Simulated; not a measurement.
# (ZnSe)1(MgS)3 [001] superlattice, started as zinc blende: phonon inputs changed

Aim: a phonon run on (ZnSe)1(MgS)3 [001] superlattice, started as zinc blende at the usual settings, then tests of other inputs against it.

Calculated with an electronic-structure code; DFT PBEsol, scalar-relativistic, plane waves, PAW.

The structure was built from a prototype and need not be the compound's stable phase.

## Step 1: Set-up

It takes space group Pmm2 (No. 25, orthorhombic). The conventional cell has a = 3.975 Å, b = 4.000 Å, c = 11.329 Å, α = 90.00°, β = 90.00°, γ = 90.00°. Nearest to Mg lie 2 S at 2.45 Å and 2 Se at 2.54 Å. Mg has 4 S at 2.45 Å nearest. Nearest to Mg lie 4 S at 2.44 to 2.45 Å. Nearest to S lie 4 Mg at 2.45 Å. Nearest to S lie 2 Zn at 2.36 Å and 2 Mg at 2.44 Å. Farther neighbours and most contacts between anions are not listed.

## Step 2: Linear response at the zone centre

The cell comes from relaxations at this level that are not shown. The zone centre is the only wavevector solved here; it holds the modes that light can see, as far as symmetry allows. The response to a homogeneous field gives the Born charges and the dielectric tensor, and its change with displacement the Raman tensors.

Contents of input.yaml:

```yaml
crystal:
  lattice:
    - [2.8281773934, 2.8281773934, 0.0]
    - [-2.810826501, 2.810826501, 0.0]
    - [0.0, 0.0, 11.3289128249]
  atoms:
    - { symbol: Mg, position: [0.5, 0.5, 0.2532510892] }
    - { symbol: Mg, position: [0.0, 0.0, 0.5042317074] }
    - { symbol: Mg, position: [0.5, 0.5, 0.7542731887] }
    - { symbol: S, position: [0.0, 0.5, 0.3780821188] }
    - { symbol: S, position: [0.5, 1.0, 0.6284909125] }
    - { symbol: S, position: [0.0, 0.5, 0.8782257432] }
    - { symbol: Se, position: [0.5, 1.0, 0.1134170208] }
    - { symbol: Zn, position: [0.0, 0.0, -0.0099717806] }
kpoints:
  mp_grid: { grid: [8, 8, 2] }
hamiltonian:
  xc: pbesol
scf:
  occupations: { method: fixed }
output:
  eigenvalues: true
phonons:
  method: dfpt
  dielectric: true
  rigid_motions: translations
  raman: true
```

Run with:

```bash
$ dft run input.yaml --threads 8 --pin off --max-ram 14336MiB --backend cpu --events-out ev --progress --plain --runs-dir out
```

Numbers of over 12 decimals in the logs are rounded to 6 here.

The program printed:

```text
Engine: dft, x86_64-unknown-linux-gnu
Pseudopotentials: kind: paw
Pseudopotential: Mg, paw, valence charge 10, recommended cutoff 420 eV (normal), Mg.paw
Pseudopotential: S, paw, valence charge 6, recommended cutoff 420 eV (normal), S.paw
Pseudopotential: Se, paw, valence charge 16, recommended cutoff 420 eV (normal), Se.paw
Pseudopotential: Zn, paw, valence charge 12, recommended cutoff 420 eV (normal), Zn.paw
Functional definition: PBEsol
  exchange = pbesol_x
  correlation = pbesol_c
Crystal: 8 atoms, lattice volume = 180.119 Å³
Basis set: ecut = 420 eV, 3541 PW (Γ), exchange–correlation on 54×54×160 points (8 copies of the dense FFT grid, shifted against one another)
Bands: 46, of which v1, the nominal top of the filled ones, is band 38 counted from 1 (37 counted from 0)
Symmetry: 4 space group operations
k-points: 68 of 128 (irreducible under 1 space group operation, time reversal used)
Non-local potential: Mg, projectors of the file, l = 0: 3, l = 1: 2, l = 2: 1
Non-local potential: S, projectors of the file, l = 0: 2, l = 1: 2, l = 2: 2
Non-local potential: Se, projectors of the file, l = 0: 2, l = 1: 2, l = 2: 3, l = 3: 1
Non-local potential: Zn, projectors of the file, l = 0: 2, l = 1: 2, l = 2: 3, l = 3: 1
PAW form: soft (Blöchl's): semilocal exchange-correlation on the pseudo side does not see the compensation charge
PAW frozen core: Mg, regenerated for the run's functional, and the local potential with it (the file was generated under x = pbe(κ = 0.804, μ = 0.219515), c = pbe(β = 0.066725))
PAW frozen core: S, regenerated for the run's functional, and the local potential with it (the file was generated under x = pbe(κ = 0.804, μ = 0.219515), c = pbe(β = 0.066725))
PAW frozen core: Se, regenerated for the run's functional, and the local potential with it (the file was generated under x = pbe(κ = 0.804, μ = 0.219515), c = pbe(β = 0.066725))
PAW frozen core: Zn, regenerated for the run's functional, and the local potential with it (the file was generated under x = pbe(κ = 0.804, μ = 0.219515), c = pbe(β = 0.066725))
PAW one-centre angular grid: Mg, 110 points (default); XC on 64 Gauss nodes
PAW one-centre angular grid: S, 110 points (default); XC on 64 Gauss nodes
PAW one-centre angular grid: Se, 590 points (default); XC on 64 Gauss nodes
PAW one-centre angular grid: Zn, 590 points (default); XC on 64 Gauss nodes
Initial density: superposition of atomic densities (neutral atoms: chi_scale 0, normalization atom), corrected by the library's trained network
Initial wavefunctions: pseudopotential atomic-orbital guess
Functional: x = pbesol(κ = 0.804, μ = 0.123457), c = pbesol(β = 0.046)
SCF iter   1: F=—  HF=-17105.610511 eV  |F-HF|=—  |Δ(HF+E_count)|=         —  Δρ=3.55e-3  dr2=3.40e-2  ethr=1.77e-3  ⟨swp⟩=4.9  Hψ=11066  notcnv=0  defer=372
preconditioner: auto → Resta (q_TF=auto, 2.363 Å⁻¹)  ε∞=4.2  [insulator: Δε(μ)=2.357 eV  Ē_g=9.969 eV  n_scr=48 (ndim 8)  ℏωp=17.9 eV  f_vac=0.041  ε∞_Penn≈4.2]
SCF iter   2: F=—  HF=-17105.601491 eV  |F-HF|=—  |Δ(HF+E_count)|=   9.02e-3  Δρ=1.45e-3  dr2=6.53e-3  ethr=4.47e-5  ⟨swp⟩=2.0  Hψ=5025  notcnv=0  defer=407
SCF iter   3: F=—  HF=-17105.600445 eV  |F-HF|=—  |Δ(HF+E_count)|=   1.05e-3  Δρ=8.93e-4  dr2=1.15e-3  ethr=8.59e-6  ⟨swp⟩=2.0  Hψ=4370  notcnv=0  defer=408
SCF iter   4: F=—  HF=-17105.600102 eV  |F-HF|=—  |Δ(HF+E_count)|=   3.42e-4  Δρ=3.19e-4  dr2=1.95e-4  ethr=1.52e-6  ⟨swp⟩=2.0  Hψ=4183  notcnv=0  defer=407
SCF iter   5: F=—  HF=-17105.600165 eV  |F-HF|=—  |Δ(HF+E_count)|=   6.26e-5  Δρ=7.60e-5  dr2=1.53e-5  ethr=2.57e-7  ⟨swp⟩=2.0  Hψ=4167  notcnv=0  defer=272
SCF iter   6: F=—  HF=-17105.600173 eV  |F-HF|=—  |Δ(HF+E_count)|=   8.55e-6  Δρ=3.55e-5  dr2=2.25e-6  ethr=2.02e-8  ⟨swp⟩=2.0  Hψ=5297  notcnv=0  defer=220
SCF iter   7: F=—  HF=-17105.600178 eV  |F-HF|=—  |Δ(HF+E_count)|=   4.70e-6  Δρ=8.46e-6  dr2=1.87e-7  ethr=2.96e-9  ⟨swp⟩=2.0  Hψ=5298  notcnv=0  defer=217
SCF iter   8: F=—  HF=-17105.600178 eV  |F-HF|=—  |Δ(HF+E_count)|=   2.43e-7  Δρ=2.88e-6  dr2=1.56e-8  ethr=2.46e-10  ⟨swp⟩=2.0  Hψ=5297  notcnv=0  defer=217
SCF iter   9: F=—  HF=-17105.600178 eV  |F-HF|=—  |Δ(HF+E_count)|=   1.51e-8  Δρ=5.83e-7  dr2=8.53e-10  ethr=2.06e-11  ⟨swp⟩=2.0  Hψ=4228  notcnv=0  defer=217
SCF iter  10: F=—  HF=-17105.600178 eV  |F-HF|=—  |Δ(HF+E_count)|=  4.15e-10  Δρ=2.34e-7  dr2=1.17e-10  ethr=1.00e-12  ⟨swp⟩=14.1  Hψ=20369  notcnv=0
SCF iter  11: F=-17105.600178 eV  HF=-17105.600178 eV  |F-HF|=0.00e0  |Δ(HF+E_count)|=  8.73e-11  Δρ=5.84e-8  dr2=1.08e-11  ethr=1.00e-12  ⟨swp⟩=5.9  Hψ=13729  notcnv=0
SCF 1 converged in 11 iterations: F = -17105.600178 eV  dr2 = 1.08e-11
  greatest PAW one-centre occupation: 1.000 electrons in one spin orbital (limit 2), on the Mg atom at site 2 (counted from 0), in its partial waves of l = 0
DFPT response loops at Γ: preconditioner auto → Resta (q_TF=auto, 2.363 Å⁻¹)  ε∞=5.0 (no band partly filled); β = 1.00, the filter's whole step (`scf.mixing.beta` (0.50) is not read by the response loops at its default; to damp them type it under 1.00, their step now; it binds the ground state too); Broyden in place of MSR1
── the response to a field inside a basis, on 10×10×4 k-points: an SCF that follows is theirs, and a resumed run solves both again ──
Bands: 39, of which v1, the nominal top of the filled ones, is band 38 counted from 1 (37 counted from 0)
k-points: 50
Initial density: handed on by an earlier stage of this run
Initial wavefunctions: pseudopotential atomic-orbital guess (no wavefunctions were taken with the density)
Eigensolver: Dense (50 Hₖ)
SCF iter   1: F=—  HF=-17105.437320 eV  |F-HF|=—  |Δ(HF+E_count)|=         —  Δρ=4.93e-4  dr2=1.53e-4  ethr=1.00e-1
preconditioner: auto → Resta (q_TF=auto, 2.363 Å⁻¹)  ε∞=5.4  [insulator: Δε(μ)=2.572 eV  Ē_g=8.557 eV  n_scr=48 (ndim 8)  ℏωp=17.9 eV  f_vac=0.033  ε∞_Penn≈5.4]
SCF iter   2: F=—  HF=-17105.437383 eV  |F-HF|=—  |Δ(HF+E_count)|=   6.25e-5  Δρ=2.56e-4  dr2=4.30e-5  ethr=2.02e-7
SCF iter   3: F=—  HF=-17105.437412 eV  |F-HF|=—  |Δ(HF+E_count)|=   2.95e-5  Δρ=6.76e-5  dr2=5.07e-6  ethr=5.66e-8
SCF iter   4: F=—  HF=-17105.437411 eV  |F-HF|=—  |Δ(HF+E_count)|=   1.65e-6  Δρ=2.60e-5  dr2=9.65e-7  ethr=6.67e-9
SCF iter   5: F=—  HF=-17105.437410 eV  |F-HF|=—  |Δ(HF+E_count)|=   6.91e-8  Δρ=9.22e-6  dr2=1.73e-7  ethr=1.27e-9
SCF iter   6: F=—  HF=-17105.437411 eV  |F-HF|=—  |Δ(HF+E_count)|=   4.72e-8  Δρ=1.64e-6  dr2=1.01e-8  ethr=2.28e-10
SCF iter   7: F=—  HF=-17105.437411 eV  |F-HF|=—  |Δ(HF+E_count)|=   1.80e-9  Δρ=9.04e-7  dr2=1.60e-9  ethr=1.33e-11
[...]
k-point 2: bands = [... 34 lower, 3.3564, 3.8736, 4.0331, 4.2937, 7.3264, 7.8447, 8.8210, 8.9919, ... 4 higher]
  k-point 67: bands = [... 34 lower, 2.4684, 2.4858, 2.5610, 2.6349, 7.9436, 8.0703, 8.4855, 8.6264, ... 4 higher]
--- Phonons (Γ-DFPT): 16 representative perturbations + reference, on 68 of 128 k-points (Σ response iterations 52) ---
  k mesh reduced under 1 symmetry operation, with k and −k counted as one. Each operation leaves every solved perturbation unchanged. A smaller set is not considered because the run solves the response to a homogeneous field
  ASR residual: 1.213e-4 → 0.000e0 eV/Å²; symmetrization residual: 2.546e-5 eV/Å²
  ASR residual per site (eV/Å²): 2.37e-5 2.46e-5 1.67e-5 5.45e-5 1.06e-4 1.12e-4 1.21e-4 3.87e-5
  Γ frequencies (cm⁻¹): 0.00 0.00 0.00 63.69 71.15 75.43 93.91 103.62 111.47 136.20 162.24 206.80 227.32 264.46 275.31 281.59 326.07 326.13 329.75 330.28 331.14 343.45 368.73 389.84
  ε∞ (high-frequency dielectric tensor):
        4.836363     0.035579    -0.000000
        0.035579     4.836363     0.000000
       -0.000000     0.000000     4.678301
  ε⁰ (static dielectric tensor: ions relaxed, cell fixed):
        7.560822    -0.041886     0.000000
       -0.041886     7.560822    -0.000000
        0.000000    -0.000000     7.318197
  ε⁰ − ε∞ (ionic part):
        2.724459    -0.077465     0.000000
       -0.077465     2.724459    -0.000000
        0.000000    -0.000000     2.639896
  softest optical mode at Γ: 63.69 cm⁻¹; the repairs (sum rule, projections) moved no ω² at Γ by more than (2.81 cm⁻¹)²
  Born effective charges Z* (e; rows j = field, columns β = displacement):
    site 0:
         1.80851   -0.02105   -0.00000
        -0.02105    1.80851    0.00000
        -0.00000    0.00000    1.98047
    site 1:
         1.88240   -0.00186   -0.00000
        -0.00186    1.88240    0.00000
        -0.00000    0.00000    2.11743
    site 2:
         1.85710    0.02067   -0.00000
         0.02067    1.85710   -0.00000
        -0.00000   -0.00000    2.06976
    site 3:
        -1.93197    0.00049    0.00000
         0.00049   -1.93197    0.00000
         0.00000    0.00000   -2.09977
    site 4:
        -1.90287   -0.00677    0.00000
        -0.00677   -1.90287   -0.00000
         0.00000    0.00000   -2.11895
    site 5:
        -2.02872    0.21125    0.00000
         0.21125   -2.02872   -0.00000
         0.00000    0.00000   -1.76887
    site 6:
        -1.80267   -0.22258   -0.00000
        -0.22258   -1.80267   -0.00000
        -0.00000    0.00000   -1.65669
    site 7:
         2.11821    0.01985   -0.00000
         0.01985    2.11821   -0.00000
         0.00000    0.00000    1.47662
  Z* charge neutrality: 2.233e-2 e pre-enforcement
  solved inside a basis spanned on kpoints, on 10×10×4 k-points transformed towards the longest dipole: ε∞ is read to err by 2.5e-2, Z* by 2.2e-2 e (field_mesh: kpoints solves on kpoints); Z* is corrected for what the basis lacks
  Raman tensors (in the event stream and the table raman_tensors.tsv): an entry may err by 3.1e-1 Å², one of the second-order susceptibility by 6.6e-1 pm/V (basis, points and sum rule); their sum over the sites missed zero by 1.604e-3 Å² ahead of its enforcement
  optical modes at Γ without the LO–TO term, one row a degenerate level:
      ω (cm⁻¹)  modes    IR ((D/Å)²/amu)  static Raman (Å⁴/amu)  depolarisation
         63.69      1             0.0116                 0.0339           0.750
         71.15      1             0.0162                 0.3667           0.750
         75.43      1             0.0051                 0.1075           0.750
         93.91      1             0.0063                 0.1923           0.750
        103.62      1             0.0173                 0.0238           0.750
        111.47      1             0.0003                 0.2199           0.750
        136.20      1             0.0058                 1.1758           0.092
        162.24      1             0.1253                 4.7453           0.118
        206.80      1             2.8024                 0.3629           0.750
        227.32      1             1.9512                 0.3233           0.333
        264.46      1             6.8119                 0.8054           0.750
        275.31      1             1.0048                 3.8476           0.104
        281.59      1             1.0107                 1.1279           0.750
        326.07      1             3.3140                 2.6404           0.750
        326.13      1             2.9053                 1.9788           0.750
        329.75      1             9.7416                 7.5429           0.750
        330.28      1            14.2105                 6.7805           0.257
        331.14      1             6.3929                 5.3358           0.750
        343.45      1             8.1150                 2.7307           0.750
        368.73      1             4.9654                 1.8937           0.235
        389.84      1             0.0089                20.9186           0.005
  optical modes at Γ + LO–TO along q̂ = [1.0000, 0.0000, 0.0000]:
      ω (cm⁻¹)  modes    IR ((D/Å)²/amu)  static Raman (Å⁴/amu)  depolarisation
         63.76      1             0.0083                 0.0323           0.750
         71.24      1             0.0110                 0.3658           0.750
         75.46      1             0.0036                 0.1046           0.750
         93.93      1             0.0044                 0.1950           0.750
        103.68      1             0.0118                 0.0233           0.750
        111.47      1             0.0002                 0.2193           0.750
        136.20      1             0.0058                 1.1758           0.092
        162.24      1             0.1253                 4.7453           0.118
        211.06      1             2.2058                 0.3876           0.750
        227.32      1             1.9512                 0.3233           0.333
        271.74      1             2.9978                 0.1639           0.750
        275.31      1             1.0048                 3.8476           0.104
        283.24      1             1.4642                 1.0935           0.750
        326.11      1             3.0789                 2.2758           0.750
        327.12      1             0.1236                 0.0989           0.750
        330.28      1            14.2105                 6.7805           0.257
        330.60      1             8.1264                 6.4177           0.750
        339.24      1             3.9306                 2.5496           0.750
        368.73      1             4.9654                 1.8937           0.235
[...]
optical modes at Γ + LO–TO along q̂ = [0.0000, 1.0000, 0.0000]:
      ω (cm⁻¹)  modes    IR ((D/Å)²/amu)  static Raman (Å⁴/amu)  depolarisation
[...]
optical modes at Γ + LO–TO along q̂ = [0.0000, 0.0000, 1.0000]:
      ω (cm⁻¹)  modes    IR ((D/Å)²/amu)  static Raman (Å⁴/amu)  depolarisation
[...]
232.92      1             0.5176                 0.4708           0.507
        264.46      1             6.8119                 0.8054           0.750
        277.46      1             0.2154                 4.3593           0.084
        281.59      1             1.0107                 1.1279           0.750
        326.07      1             3.3140                 2.6404           0.750
        326.13      1             2.9053                 1.9788           0.750
        329.75      1             9.7416                 7.5429           0.750
        331.14      1             6.3929                 5.3358           0.750
        343.45      1             8.1150                 2.7307           0.750
        354.88      1             1.5573                 6.2358           0.162
        389.80      1             0.0176                21.0848           0.008
        414.20      1            19.9233                16.7075           0.743
[key lines of the parts left out:]
SCF converged after 11 iterations
Free energy (F): -17105.600178 eV
Fermi energy:    4.358524 eV
```

It took 5.7 min on 8 threads of Intel Xeon Platinum 8488C (Sapphire Rapids), shared host; peak memory 3.1 GiB.

The column dr2 measures how far the density is from self-consistency, as an energy; F and HF (Harris–Foulkes) agree once it is small.

This step gave:

| Item | Value |
| --- | --- |
| gap on the k-mesh | 2.398 eV |
| volume per atom | 22.51 Å³ |
| sum-rule residual before enforcement | 1.21e-4 eV/Å² |
| miss of the charge sum rule | 0.02233 e |
| estimated error of the dielectric tensor | 0.02531 |
| estimated error of the Born charges | 0.02241 e |
| point group | mm2 |
| highest optical mode at the zone centre (no LO-TO term) | 389.8 cm⁻¹ |
| lowest optical zone-centre mode | 63.69 cm⁻¹ |
| mean high-frequency dielectric constant | 4.784 |
| largest Born charge (third of the trace) | -1.988 e |
| mean static dielectric constant | 7.480 |
| top of the zone-centre spectrum with the field | 414.2 cm⁻¹ |

Without the LO-TO term. Patterns of degenerate modes are one choice out of their space. The modes at Γ (shares of kinetic energy by element, %):

| mode | frequency (cm⁻¹) | symmetry | Mg % | S % | Se % | Zn % |
| --- | --- | --- | --- | --- | --- | --- |
| 1 | 0.0 | acoustic | 23 | 31 | 25 | 21 |
| 2 | 0.0 | acoustic | 23 | 31 | 25 | 21 |
| 3 | 0.0 | acoustic | 23 | 31 | 25 | 21 |
| 4 | 63.7 | B2 | 24 | 29 | 20 | 27 |
| 5 | 71.2 | B1 | 13 | 23 | 12 | 52 |
| 6 | 75.4 | B1 | 35 | 28 | 37 | 0 |
| 7 | 93.9 | B2 | 46 | 50 | 3 | 1 |
| 8 | 103.6 | B1 | 45 | 49 | 2 | 4 |
| 9 | 111.5 | B2 | 47 | 49 | 1 | 3 |
| 10 | 136.2 | A1 | 23 | 36 | 20 | 22 |
| 11 | 162.2 | A1 | 26 | 39 | 20 | 15 |
| 12 | 206.8 | B2 | 0 | 0 | 51 | 48 |
| 13 | 227.3 | A1 | 12 | 27 | 29 | 31 |
| 14 | 264.5 | B1 | 8 | 70 | 1 | 21 |
| 15 | 275.3 | A1 | 10 | 79 | 2 | 9 |
| 16 | 281.6 | B1 | 69 | 7 | 23 | 1 |
| 17 | 326.1 | not assigned | 54 | 46 | 0 | 0 |
| 18 | 326.1 | not assigned | 52 | 48 | 0 | 0 |
| 19 | 329.8 | B1 | 55 | 45 | 0 | 0 |
| 20 | 330.3 | A1 | 76 | 22 | 1 | 0 |
| 21 | 331.1 | B2 | 54 | 46 | 0 | 0 |
| 22 | 343.4 | B2 | 53 | 47 | 0 | 0 |
| 23 | 368.7 | A1 | 67 | 31 | 2 | 1 |
| 24 | 389.8 | A1 | 63 | 36 | 1 | 0 |

Displacements in mode 4 (63.7 cm⁻¹), the largest set to 1:
```
Mg1 -1.00 -1.00  0.00
Mg2 -1.00 -1.00  0.00
Mg3 -0.15 -0.15  0.00
S4  -0.98 -0.98  0.00
S5  -0.93 -0.93  0.00
S6  -0.05 -0.05  0.00
Se7  0.71  0.71  0.00
Zn8  0.90  0.90  0.00
```

Displacements in mode 12 (206.8 cm⁻¹), the largest set to 1:
```
Mg1 -0.12 -0.12  0.00
Mg2  0.01  0.01  0.00
Mg3 -0.06 -0.06  0.00
S4  -0.13 -0.13  0.00
S5   0.00  0.00  0.00
S6  -0.01 -0.01  0.00
Se7  0.93  0.93  0.00
Zn8 -1.00 -1.00  0.00
```

Before it was imposed, the acoustic sum rule was missed by 1.2e-4 eV/Å² and the charge sum rule by 0.022 e. Small misses are needed for a sound result but don't prove that mesh and cutoff are converged. The lowest optical mode is real, 63.7 cm⁻¹.

The log warns of the k mesh: “the force constants stand on the 8×8×2 k-mesh, whose period is 11.40 times the interband length at k = (0.0000, 0.0000, 0.0000), direct gap 2.398 eV, under 14: take them and everything formed from them as unconverged”.

(Part 1 of 2 ends here.)

[Logs are printed without paths, hosts, clocks, repeated set-up lines and the standing remarks that a program may print on its own settings, such as how far it seeks lower states.]

[Hosts, paths, dates, database ids (printed as entryN), source tags and the programs' standing remarks are cut or masked in the printed files.]
